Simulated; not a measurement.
# Lattice dynamics of (NaBr)1(AgBr)2 [001] superlattice, started as rocksalt type

Task: relax (NaBr)1(AgBr)2 [001] superlattice, started as rocksalt type, then find its harmonic phonons.

Program: an electronic-structure code. Level of theory: DFT PBEsol, scalar-relativistic, plane waves, PAW. Results are calculated unless marked as measured.

The structure was built from a prototype and need not be the compound's stable phase.

## Step 1: Starting point

It takes space group I4/mmm (No. 139, tetragonal). Conventional cell: a = 4.127 Å, b = 4.127 Å, c = 17.510 Å, α = 90.00°, β = 90.00°, γ = 90.00°. Nearest to Ag lie 6 Br at 2.92 Å. Br has 4 Na at 2.92 Å and 2 Ag at 2.92 Å nearest. Nearest to Br lie 5 Ag at 2.92 Å and 1 Na at 2.92 Å. Na has 6 Br at 2.92 Å nearest. Farther neighbours and most contacts between anions are not listed.

Coordinates:

```cif
data_structure
_symmetry_space_group_name_H-M 'P 1'
_symmetry_Int_Tables_number 1
_cell_length_a 4.1271
_cell_length_b 4.1271
_cell_length_c 9.2286
_cell_angle_alpha 102.921
_cell_angle_beta 77.079
_cell_angle_gamma 90.000
_cell_volume 149.13
loop_
_atom_site_label
_atom_site_type_symbol
_atom_site_fract_x
_atom_site_fract_y
_atom_site_fract_z
_atom_site_occupancy
Ag1 Ag 0.33333 0.66667 0.33333 1
Ag2 Ag 0.66667 0.33333 0.66667 1
Br3 Br 0.50000 0.50000 0.00000 1
Br4 Br 0.83333 0.16667 0.33333 1
Br5 Br 0.16667 0.83333 0.66667 1
Na6 Na 0.00000 0.00000 0.00000 1
```

## Step 2: Relaxation

Harmonic phonons are second derivatives at a point where the forces vanish, and they are wanted at zero stress, so atoms and cell are relaxed first.

input.yaml reads:

```yaml
crystal:
  lattice:
    - [2.91833, 2.91833, 0.0]
    - [-2.91833, 2.91833, 0.0]
    - [2.91833, 0.0, 8.755]
  atoms:
    - { symbol: Ag, position: [0.333333, 0.666667, 0.333333] }
    - { symbol: Ag, position: [0.666667, 0.333333, 0.666667] }
    - { symbol: Br, position: [0.5, 0.5, 0.0] }
    - { symbol: Br, position: [0.833333, 0.166667, 0.333333] }
    - { symbol: Br, position: [0.166667, 0.833333, 0.666667] }
    - { symbol: Na, position: [0.0, 0.0, 0.0] }
kpoints:
  mp_grid: { grid: [6, 6, 6] }
hamiltonian:
  xc: pbesol
scf:
  occupations: { method: gaussian, width: 0.02 }
output:
  forces: true
  stress: true
  eigenvalues: true
  write_density: true
  write_potential: true
  elf: true
  volumetric_format: npy
relax:
  adjacent_minimum: "off"
  f_tol: 0.005
  max_steps: 80
  cell: { stress_tol: 0.05 }
```

Run with:

```
dft run input.yaml --threads 8 --pin off --max-ram 14336MiB --backend cpu --events-out ev --progress --plain --runs-dir out
```

Numbers of over 12 decimals in the logs are rounded to 6 here.

What it wrote:

```text
Warning: the atoms were moved onto the symmetric positions of the space group found under crystal.symmetry.tolerance 1.0e-5 (fractional; no operation is sought that the atoms, as they stand in a round, miss by more than twice it, and no atom is moved by as much as it), and the run uses the moved positions. Before a round's move an operation carried an atom to 5.84e-6 Å from where it should land, the largest such dist [...]
Engine: dft, aarch64-unknown-linux-gnu
Pseudopotentials: kind: paw
Pseudopotential: Ag, paw, valence charge 19, recommended cutoff 420 eV (normal), Ag.paw
Pseudopotential: Br, paw, valence charge 7, recommended cutoff 420 eV (normal), Br.paw
Pseudopotential: Na, paw, valence charge 9, recommended cutoff 420 eV (normal), Na.paw
Functional definition: PBEsol
  exchange = pbesol_x
  correlation = pbesol_c
Crystal: 6 atoms, lattice volume = 149.127 Å³
Basis set: ecut = 420 eV, 2889 PW (Γ), exchange–correlation on 60×60×128 points (8 copies of the dense FFT grid, shifted against one another)
Bands: 41, of which v1, the nominal top of the filled ones, is band 34 counted from 1 (33 counted from 0)
Symmetry: 16 space group operations
Space group: I4/mmm (ITA 139), of the structure as read, at distance tolerance 5.3e-5 Å
k-points: 30 of 216
Non-local potential: Ag, projectors of the file, l = 0: 3, l = 1: 2, l = 2: 2, l = 3: 1
Non-local potential: Br, projectors of the file, l = 0: 2, l = 1: 2, l = 2: 2
Non-local potential: Na, projectors of the file, l = 0: 3, l = 1: 2, l = 2: 1
PAW form: soft (Blöchl's): semilocal exchange-correlation on the pseudo side does not see the compensation charge
PAW frozen core: Ag, regenerated for the run's functional, and the local potential with it (the file was generated under x = pbe(κ = 0.804, μ = 0.219515), c = pbe(β = 0.066725))
PAW frozen core: Br, regenerated for the run's functional, and the local potential with it (the file was generated under x = pbe(κ = 0.804, μ = 0.219515), c = pbe(β = 0.066725))
PAW frozen core: Na, regenerated for the run's functional, and the local potential with it (the file was generated under x = pbe(κ = 0.804, μ = 0.219515), c = pbe(β = 0.066725))
PAW one-centre angular grid: Ag, 590 points (default); XC on 64 Gauss nodes
PAW one-centre angular grid: Br, 110 points (default); XC on 64 Gauss nodes
PAW one-centre angular grid: Na, 110 points (default); XC on 64 Gauss nodes
Initial density: superposition of atomic densities (neutral atoms: chi_scale 0, normalization atom), corrected by the library's trained network
Initial wavefunctions: pseudopotential atomic-orbital guess
Functional: x = pbesol(κ = 0.804, μ = 0.123457), c = pbesol(β = 0.046)
SCF iter   1: F=—  HF=-24733.879038 eV  |F-HF|=—  |Δ(HF+E_count)|=         —  Δρ=4.73e-3  dr2=3.46e-2  ethr=1.77e-3  ⟨swp⟩=7.6  Hψ=5182  notcnv=0
preconditioner: auto → Resta (q_TF=auto, 2.394 Å⁻¹)  ε∞=5.4  [insulator: Δε(μ)=0.865 eV  Ē_g=9.625 eV  σ=0.020 eV  W_gap=1.00  n_scr=42 (ndim 8)  ℏωp=20.2 eV  f_vac=0.030  D(μ)=0.00/eV (n_scr^D=0)  ε∞_Penn≈5.4]
SCF iter   2: F=—  HF=-24733.870695 eV  |F-HF|=—  |Δ(HF+E_count)|=   8.34e-3  Δρ=1.65e-3  dr2=5.37e-3  ethr=5.09e-5  ⟨swp⟩=2.5  Hψ=2312  notcnv=0  defer=69
SCF iter   3: F=—  HF=-24733.869561 eV  |F-HF|=—  |Δ(HF+E_count)|=   1.13e-3  Δρ=6.65e-4  dr2=7.95e-4  ethr=7.90e-6  ⟨swp⟩=2.3  Hψ=1707  notcnv=0  defer=69
SCF iter   4: F=—  HF=-24733.869558 eV  |F-HF|=—  |Δ(HF+E_count)|=   3.05e-6  Δρ=1.92e-4  dr2=4.78e-5  ethr=1.17e-6  ⟨swp⟩=2.1  Hψ=1719  notcnv=0  defer=69
SCF iter   5: F=—  HF=-24733.869530 eV  |F-HF|=—  |Δ(HF+E_count)|=   2.78e-5  Δρ=5.47e-5  dr2=4.21e-6  ethr=7.03e-8  ⟨swp⟩=2.0  Hψ=1919  notcnv=0  defer=69
SCF iter   6: F=—  HF=-24733.869533 eV  |F-HF|=—  |Δ(HF+E_count)|=   2.82e-6  Δρ=1.61e-5  dr2=3.95e-7  ethr=6.19e-9  ⟨swp⟩=2.1  Hψ=1923  notcnv=0  defer=69
SCF iter   7: F=-24733.869533 eV  HF=-24733.869533 eV  |F-HF|=9.84e-9  |Δ(HF+E_count)|=   5.72e-7  Δρ=3.45e-6  dr2=2.20e-8  ethr=1.47e-10  ⟨swp⟩=14.2  Hψ=9818  notcnv=0
SCF 1 converged in 7 iterations: F = -24733.869533 eV  dr2 = 2.20e-8
  greatest PAW one-centre occupation: 1.001 electrons in one spin orbital (limit 2), on the Ag atom at site 1 (counted from 0), in its partial waves of l = 0
relax step   1: F+E_penalty+E_count = -24733.86953313 eV  Δ(F+E_penalty+E_count) = +0.000e0 eV  max|allowed force component| = 2.924e-1 eV/Å  Δτ_max = 0.0000 Å  P = -1.912 GPa  Ω = 149.127 Å³  (7 SCF iters, dr2 threshold 1.00e-7 eV, accepted)
Crystal: 6 atoms, lattice volume = 140.545 Å³
Basis set: ecut = 420 eV, 2785 PW (Γ), exchange–correlation on 60×60×128 points (8 copies of the dense FFT grid, shifted against one another)
Initial density: handed on by an earlier stage of this run
Initial wavefunctions: those handed on with the density
iter 1 solved again at ethr=8.49e-5 eV; its pass at ethr=3.10e-3 eV (dr2=5.77e-2 eV) is discarded
SCF iter   1: F=—  HF=-24733.953733 eV  |F-HF|=—  |Δ(HF+E_count)|=         —  Δρ=3.76e-3  dr2=5.86e-2  ethr=8.49e-5  ⟨swp⟩=2.4  Hψ=5829  notcnv=0
preconditioner: auto → Resta (q_TF=auto, 2.417 Å⁻¹)  ε∞=5.4  [insulator: Δε(μ)=0.892 eV  Ē_g=9.887 eV  σ=0.020 eV  W_gap=1.00  n_scr=42 (ndim 8)  ℏωp=20.8 eV  f_vac=0.015  D(μ)=0.00/eV (n_scr^D=0)  ε∞_Penn≈5.4]
SCF iter   2: F=—  HF=-24733.940892 eV  |F-HF|=—  |Δ(HF+E_count)|=   1.28e-2  Δρ=1.67e-3  dr2=1.08e-2  ethr=8.49e-5  ⟨swp⟩=2.4  Hψ=1915  notcnv=0
SCF iter   3: F=—  HF=-24733.938245 eV  |F-HF|=—  |Δ(HF+E_count)|=   2.65e-3  Δρ=4.18e-4  dr2=3.51e-4  ethr=1.59e-5  ⟨swp⟩=2.5  Hψ=2020  notcnv=0
SCF iter   4: F=—  HF=-24733.938213 eV  |F-HF|=—  |Δ(HF+E_count)|=   3.20e-5  Δρ=1.22e-4  dr2=2.62e-5  ethr=5.17e-7  ⟨swp⟩=2.0  Hψ=1961  notcnv=0
SCF iter   5: F=—  HF=-24733.938212 eV  |F-HF|=—  |Δ(HF+E_count)|=   1.35e-6  Δρ=4.13e-5  dr2=3.59e-6  ethr=3.85e-8  ⟨swp⟩=2.4  Hψ=1939  notcnv=0
SCF iter   6: F=-24733.938212 eV  HF=-24733.938212 eV  |F-HF|=1.71e-7  |Δ(HF+E_count)|=   1.94e-7  Δρ=1.53e-5  dr2=3.85e-7  ethr=8.82e-10  ⟨swp⟩=12.4  Hψ=11223  notcnv=0
SCF 2 converged in 6 iterations: F = -24733.938212 eV  dr2 = 3.85e-7
  Residual-converged pass: ⟨swp⟩=1.0  Hψ=1351  notcnv=0  max |occ|·‖R‖ = 7.0e-9 eV (tolerance 1.0e-8 eV)  dr2=3.85e-7  dr2_onsite=6.14e-8  max |Δocc| = 1.3e-243
relax step   2: F+E_penalty+E_count = -24733.93821155 eV  Δ(F+E_penalty+E_count) = -6.868e-2 eV  max|allowed force component| = 1.097e-1 eV/Å  Δτ_max = 0.1035 Å  P = +0.406 GPa  Ω = 140.545 Å³  energy of the carried Pulay correction = +1.184e-3 eV  (6 SCF iters, dr2 threshold 6.00e-7 eV, accepted)
Crystal: 6 atoms, lattice volume = 141.924 Å³
iter 1 solved again at ethr=2.56e-6 eV; its pass at ethr=3.10e-3 eV (dr2=1.74e-3 eV) is discarded
SCF iter   1: F=—  HF=-24733.942553 eV  |F-HF|=—  |Δ(HF+E_count)|=         —  Δρ=6.63e-4  dr2=1.62e-3  ethr=2.56e-6  ⟨swp⟩=2.6  Hψ=5695  notcnv=0
preconditioner: auto → Resta (q_TF=auto, 2.413 Å⁻¹)  ε∞=5.4  [insulator: Δε(μ)=0.932 eV  Ē_g=9.879 eV  σ=0.020 eV  W_gap=1.00  n_scr=42 (ndim 8)  ℏωp=20.7 eV  f_vac=0.019  D(μ)=0.00/eV (n_scr^D=0)  ε∞_Penn≈5.4]
SCF iter   2: F=—  HF=-24733.942207 eV  |F-HF|=—  |Δ(HF+E_count)|=   3.45e-4  Δρ=3.21e-4  dr2=3.40e-4  ethr=2.39e-6  ⟨swp⟩=2.1  Hψ=1698  notcnv=0
SCF iter   3: F=—  HF=-24733.942124 eV  |F-HF|=—  |Δ(HF+E_count)|=   8.37e-5  Δρ=8.90e-5  dr2=1.47e-5  ethr=5.00e-7  ⟨swp⟩=2.0  Hψ=1780  notcnv=0
SCF iter   4: F=—  HF=-24733.942123 eV  |F-HF|=—  |Δ(HF+E_count)|=   9.17e-7  Δρ=5.07e-5  dr2=3.75e-6  ethr=2.17e-8  ⟨swp⟩=2.0  Hψ=2190  notcnv=0
SCF iter   5: F=-24733.942122 eV  HF=-24733.942122 eV  |F-HF|=2.22e-8  |Δ(HF+E_count)|=   6.52e-7  Δρ=1.15e-5  dr2=2.46e-7  ethr=8.82e-10  ⟨swp⟩=9.3  Hψ=9959  notcnv=0
SCF 3 converged in 5 iterations: F = -24733.942122 eV  dr2 = 2.46e-7
relax step   3: F+E_penalty+E_count = -24733.94212219 eV  Δ(F+E_penalty+E_count) = -3.911e-3 eV  max|allowed force component| = 5.666e-3 eV/Å  Δτ_max = 0.0257 Å  P = -0.074 GPa  Ω = 141.924 Å³  energy of the carried Pulay correction = +9.891e-4 eV  (5 SCF iters, dr2 threshold 6.00e-7 eV, accepted)
[...]
relax step   4: F+E_penalty+E_count = -24733.94226386 eV  Δ(F+E_penalty+E_count) = -1.417e-4 eV  max|allowed force component| = 3.079e-3 eV/Å  Δτ_max = 0.0017 Å  P = -0.007 GPa  Ω = 141.693 Å³  energy of the carried Pulay correction = +1.022e-3 eV  (5 SCF iters, dr2 threshold 4.44e-8 eV, accepted)
Initial wavefunctions: pseudopotential atomic-orbital guess (no wavefunctions were taken with the density)
iter 1 solved again at ethr=1.79e-7 eV; its pass at ethr=3.10e-3 eV (dr2=1.22e-4 eV) is discarded
SCF iter   1: F=—  HF=-24733.941061 eV  |F-HF|=—  |Δ(HF+E_count)|=         —  Δρ=7.28e-5  dr2=1.14e-6  ethr=1.79e-7  ⟨swp⟩=4.0  Hψ=8884  notcnv=0
preconditioner: auto → Resta (q_TF=auto, 2.414 Å⁻¹)  ε∞=5.4  [insulator: Δε(μ)=0.930 eV  Ē_g=9.881 eV  σ=0.020 eV  W_gap=1.00  n_scr=42 (ndim 8)  ℏωp=20.7 eV  f_vac=0.018  D(μ)=0.00/eV (n_scr^D=0)  ε∞_Penn≈5.4]
SCF iter   2: F=—  HF=-24733.941090 eV  |F-HF|=—  |Δ(HF+E_count)|=   2.96e-5  Δρ=3.57e-5  dr2=3.45e-7  ethr=1.68e-9  ⟨swp⟩=2.0  Hψ=2251  notcnv=0
SCF iter   3: F=—  HF=-24733.941091 eV  |F-HF|=—  |Δ(HF+E_count)|=   3.91e-7  Δρ=1.23e-5  dr2=3.06e-8  ethr=5.08e-10  ⟨swp⟩=2.7  Hψ=2158  notcnv=0
SCF iter   4: F=—  HF=-24733.941091 eV  |F-HF|=—  |Δ(HF+E_count)|=   4.97e-8  Δρ=6.04e-7  dr2=2.97e-10  ethr=4.50e-11  ⟨swp⟩=2.0  Hψ=2249  notcnv=0
SCF iter   5: F=-24733.941091 eV  HF=-24733.941091 eV  |F-HF|=1.09e-11  |Δ(HF+E_count)|=  2.58e-10  Δρ=1.66e-7  dr2=3.37e-11  ethr=1.00e-12  ⟨swp⟩=7.2  Hψ=6180  notcnv=0
SCF 5 converged in 5 iterations: F = -24733.941091 eV  dr2 = 3.37e-11
relax step   5: F+E_penalty+E_count = -24733.94109093 eV  Δ(F+E_penalty+E_count) = +1.173e-3 eV  max|allowed force component| = 3.078e-3 eV/Å  Δτ_max = 0.0000 Å  P = -0.002 GPa  Ω = 141.693 Å³  stress off target by 4.18e-2 GPa  SCF on the basis re-selected at this cell (its energy is not comparable with the rows above)  (5 SCF iters)
basis re-selected at this cell: Δ(F+E_penalty+E_count) = +1.173e-3 eV, ΔP = +0.005 GPa vs the last step (what re-selecting the basis moved, of the pressure what is left beyond the Pulay correction that the steps carried, after the strain that the cell walked since its last selection, with what the two solves' SCF thresholds leave and, on support functions, any second-order correction that the steps lacked; it is no m [...]
SCF converged after 5 iterations
Free energy (F): -24733.941091 eV
Harris-Foulkes:  -24733.941091 eV  (|F-HF|=1.09e-11)
Internal energy: -24733.941091 eV  (E = F + TS)
E sigma→0 (E₀):  -24733.941091 eV
Fermi energy:    7.175510 eV
--- Per-component energies (eV) ---
  E_band       = -976.747960
  E_kinetic    = 1578.234860
  E_local      = -8682.676105  (includes V_loc(G=0)·N_el)
  E_nonlocal   = 500.091536
  E_hartree    = 3680.064892
  E_xc         = -1187.322198
  E_vxc        = -825.991967  (∫ρ·V_xc dr)
  E_paw        = -14537.917798  (= ΣΔE_a)
  E_vpaw       = -906.536315  (= ΣTr[D̂ρ^β])
  E_aug_tail   = 0.000599  (compensation charges beyond the density's cutoff)
  E_ewald      = -6085.393859
  E_core_change = 0.976983  (= ΣΔE_core)
  E_smearing   = -0.000000  (= −TS)
  E_closure    = -0.000000  (closes the sum)
  Σ components = -24733.941091   (vs F -24733.941091, Δ=0.00e0)
--- Forces (eV/Å), atoms counted from 1 ---
  atom   1  Ag     0.00000000     0.00000000    -0.00307787
  atom   2  Ag     0.00000000     0.00000000     0.00307787
  atom   3  Br     0.00000000     0.00000000     0.00000000
  atom   4  Br     0.00000000     0.00000000     0.00017637
  atom   5  Br     0.00000000     0.00000000    -0.00017637
  atom   6  Na     0.00000000     0.00000000     0.00000000
  max |Σ_I F_I| component: 4.61e-19 eV/Å
--- Stress (GPa, compression-positive) ---
        0.017825      -0.000000       0.000000
       -0.000000       0.017825       0.000000
        0.000000       0.000000      -0.041795
  P = ⅓ Tr σ = -0.0020 GPa (-0.020 kbar)
--- Band table (eV; the first three rows and the last of 30) ---
  k-point 0: bands = [... 30 lower, 4.8292, 4.9478, 4.9478, 4.9689, 7.6400, 9.4948, 11.2111, 12.6476, ... 3 higher]
  k-point 1: bands = [... 30 lower, 4.8519, 4.9875, 4.9875, 5.0615, 7.8909, 9.3943, 11.2282, 12.6362, ... 3 higher]
  k-point 2: bands = [... 30 lower, 4.8281, 5.0546, 5.0546, 5.1502, 8.4235, 9.2706, 10.9638, 12.6149, ... 3 higher]
  k-point 29: bands = [... 30 lower, 4.4796, 4.5108, 4.8103, 5.1320, 8.7240, 9.7626, 12.1171, 12.9061, ... 3 higher]
--- Relaxed structure (4 steps of the walk, 4 accepted, 1 SCFs on fresh bases) ---
  F+E_penalty+E_count = -24733.94109093 eV   max|allowed force component| = 3.078e-3 eV/Å   (the final SCF, on the basis selected at the relaxed cell)
  cell:  # Å, volume = 141.6926 Å³
    - [2.870316, 2.870316, 0.0]
    - [-2.870316, 2.870316, 0.0]
    - [2.870316, 0, 8.599193]
  atoms:
    - { symbol: Ag, position: [0.335248, 0.664752, 0.329505] }
    - { symbol: Ag, position: [0.664752, 0.335248, 0.670495] }
    - { symbol: Br, position: [0.5, 0.5, 0.0] }
    - { symbol: Br, position: [0.828827, 0.171173, 0.342347] }
    - { symbol: Br, position: [0.171173, 0.828827, 0.657653] }
    - { symbol: Na, position: [0, 0, 0.0] }
```

It took 9.5 s on 8 threads of Arm Neoverse V1, shared host; peak memory 0.7 GiB.

The steps of the relaxation:

```
step  energy less that of the first step (eV)  largest force component (eV/Å)  pressure (GPa)  volume (Å³)
   1                                   0.0000                          0.2924           -1.91       149.13
   2                                  -0.0687                          0.1097            0.41       140.55
   3                                  -0.0726                          0.0057           -0.07       141.92
   4                                  -0.0727                          0.0031           -0.01       141.69
  5*                                  -0.0716                          0.0031            0.00       141.69
```

Relaxation steps marked * repeat the geometry before them on a plane-wave basis chosen anew for their cell, so energy and pressure can jump there.

The run keeps the 16 symmetry operations that it works with, so distortions that break them were not tested.

```
conventional cell, symmetrised  before   after  change
                         a (Å)   4.127   4.059  -1.6 %
                         b (Å)   4.127   4.059  -1.6 %
                         c (Å)  17.510  17.198  -1.8 %
              volume (Å³/atom)   24.85   23.62  -5.0 %
```

The atoms that moved most (Å, as changes of fractional coordinates times the final cell):

```
atom     dx     dy      dz  length
 Br4  0.000  0.000   0.078   0.078
 Br5  0.000  0.000  -0.078   0.078
 Ag2  0.000  0.000   0.033   0.033
 Ag1  0.000  0.000  -0.033   0.033
```

Final coordinates:

```cif
data_structure
_symmetry_space_group_name_H-M 'P 1'
_symmetry_Int_Tables_number 1
_cell_length_a 4.0592
_cell_length_b 4.0592
_cell_length_c 9.0656
_cell_angle_alpha 102.937
_cell_angle_beta 77.063
_cell_angle_gamma 90.000
_cell_volume 141.69
loop_
_atom_site_label
_atom_site_type_symbol
_atom_site_fract_x
_atom_site_fract_y
_atom_site_fract_z
_atom_site_occupancy
Ag1 Ag 0.33525 0.66475 0.32950 1
Ag2 Ag 0.66475 0.33525 0.67050 1
Br3 Br 0.50000 0.50000 0.00000 1
Br4 Br 0.82883 0.17117 0.34235 1
Br5 Br 0.17117 0.82883 0.65765 1
Na6 Na 0.00000 0.00000 0.00000 1
```

Numbers from this step:

```yaml
pressure: -0.002048 GPa
gap_on_the_k_mesh: 0.9298 eV
volume_per_atom: 23.62 Å³
direct_gap_on_mesh: 2.671 eV
```

Valence density in the ac plane of the conventional cell at fractional y = 0.000, with atoms of Ag and Br and Na within 0.2 Å of it. It is the smooth field of the valence electrons, not physical close to the nuclei.

Values in e/Å³, 24 rows by 14 columns, each cell a mean:
```
 8  4  1  0  0  0  0  0  0  0  0  0  2  6
 0  0  0  0  0  0  0  0  0  0  0  0  0  0
 1  0  0  0  0  0  0  0  0  0  0  0  0  1
 1  1  1  1  0  0  0  0  0  0  0  1  1  1
 1  1  1  1  0  0  0  0  0  0  0  1  1  1
 1  0  0  0  0  0  0  0  0  0  0  0  0  1
 1  1  0  0  0  0  0  0  0  0  0  0  0  1
14  9  4  1  0  0  0  0  0  0  0  2  6 11
11  7  3  1  0  0  0  0  0  0  0  1  5  9
 1  0  0  0  0  0  0  0  0  0  0  0  0  1
 1  1  0  0  0  0  0  0  0  0  0  0  0  1
 1  1  1  1  0  0  0  0  0  0  0  1  1  1
 1  1  1  1  0  0  0  0  0  0  0  1  1  1
 0  0  0  0  0  0  0  0  0  0  0  0  0  0
 2  1  0  0  0  0  0  0  0  0  0  0  1  1
15 10  4  1  0  0  0  0  0  0  0  2  6 13
10  6  2  1  0  0  0  0  0  0  0  1  4  8
 0  0  0  0  0  0  0  0  0  0  0  0  0  0
 1  1  0  0  0  0  0  0  0  0  0  0  1  1
 0  1  1  1  0  0  0  0  0  0  0  1  1  1
 1  1  1  0  0  0  0  0  0  0  0  1  1  1
 0  0  0  0  0  0  0  0  0  0  0  0  0  0
 0  0  0  0  0  0  0  0  0  0  0  0  0  0
12  7  1  0  0  0  0  0  0  0  0  0  3  9
```
Columns run along a (4.1 Å), rows up along c (17.2 Å), edges of the conventional cell, whose origin can differ from the input's. Atoms in or near the plane, at fractional coordinates: Ag at (0.00, 0.66), Ag at (0.00, 0.34), Br at (0.00, 0.50), Br at (0.00, 0.17), Br at (0.00, 0.83), Na at (0.00, 0.00).

Electrostatic potential energy in the ac plane of the conventional cell at fractional y = 0.000, with atoms of Ag and Br and Na within 0.2 Å of it. With pseudopotentials it is smooth inside the atoms' cores, unlike the true potential.

Ten even steps from '_' (-65 eV) to '@' (12 eV), each cell a mean:
```
--++%%@@@@@@@@@@@@@@@@%%##==
@@@@@@@@@@@@@@@@@@@@@@@@@@@@
%%%%@@@@@@@@@@@@@@@@@@@@@@%%
__..==%%@@@@@@@@@@@@@@##--__
__..==%%@@@@@@@@@@@@@@##--..
%%%%@@@@@@@@@@@@@@@@@@@@@@%%
%%%%@@@@@@@@@@@@@@@@@@@@%%%%
====**%%@@@@@@@@@@@@@@##++==
==++**%%@@@@@@@@@@@@@@##++==
%%%%@@@@@@@@@@@@@@@@@@@@@@%%
##%%@@@@@@@@@@@@@@@@@@@@%%##
__..==%%@@@@@@@@@@@@@@**::__
..::++%%@@@@@@@@@@@@@@##==..
%%@@@@@@@@@@@@@@@@@@@@@@@@%%
##%%%%@@@@@@@@@@@@@@@@@@%%##
====**%%@@@@@@@@@@@@@@##++==
==++**%%@@@@@@@@@@@@@@##**++
%%@@@@@@@@@@@@@@@@@@@@@@@@%%
**##%%@@@@@@@@@@@@@@@@@@%%##
____--%%@@@@@@@@@@@@@@**::__
..--**%%@@@@@@@@@@@@@@##==::
@@@@@@@@@@@@@@@@@@@@@@@@@@@@
%%@@@@@@@@@@@@@@@@@@@@@@@@%%
..--##@@@@@@@@@@@@@@@@%%**::
```
Columns run along a (4.1 Å; values clipped at the 3rd and 97th percentile), rows up along c (17.2 Å), edges of the conventional cell, whose origin can differ from the input's. Atoms in or near the plane, at fractional coordinates: Ag at (0.00, 0.66), Ag at (0.00, 0.34), Br at (0.00, 0.50), Br at (0.00, 0.17), Br at (0.00, 0.83), Na at (0.00, 0.00).

(Part 1 of 3 ends here.)

[Logs are printed without paths, hosts, clocks, repeated set-up lines and the standing remarks that a program may print on its own settings, such as how far it seeks lower states.]

[Hosts, paths, dates, database ids (printed as entryN), source tags and the programs' standing remarks are cut or masked in the printed files.]
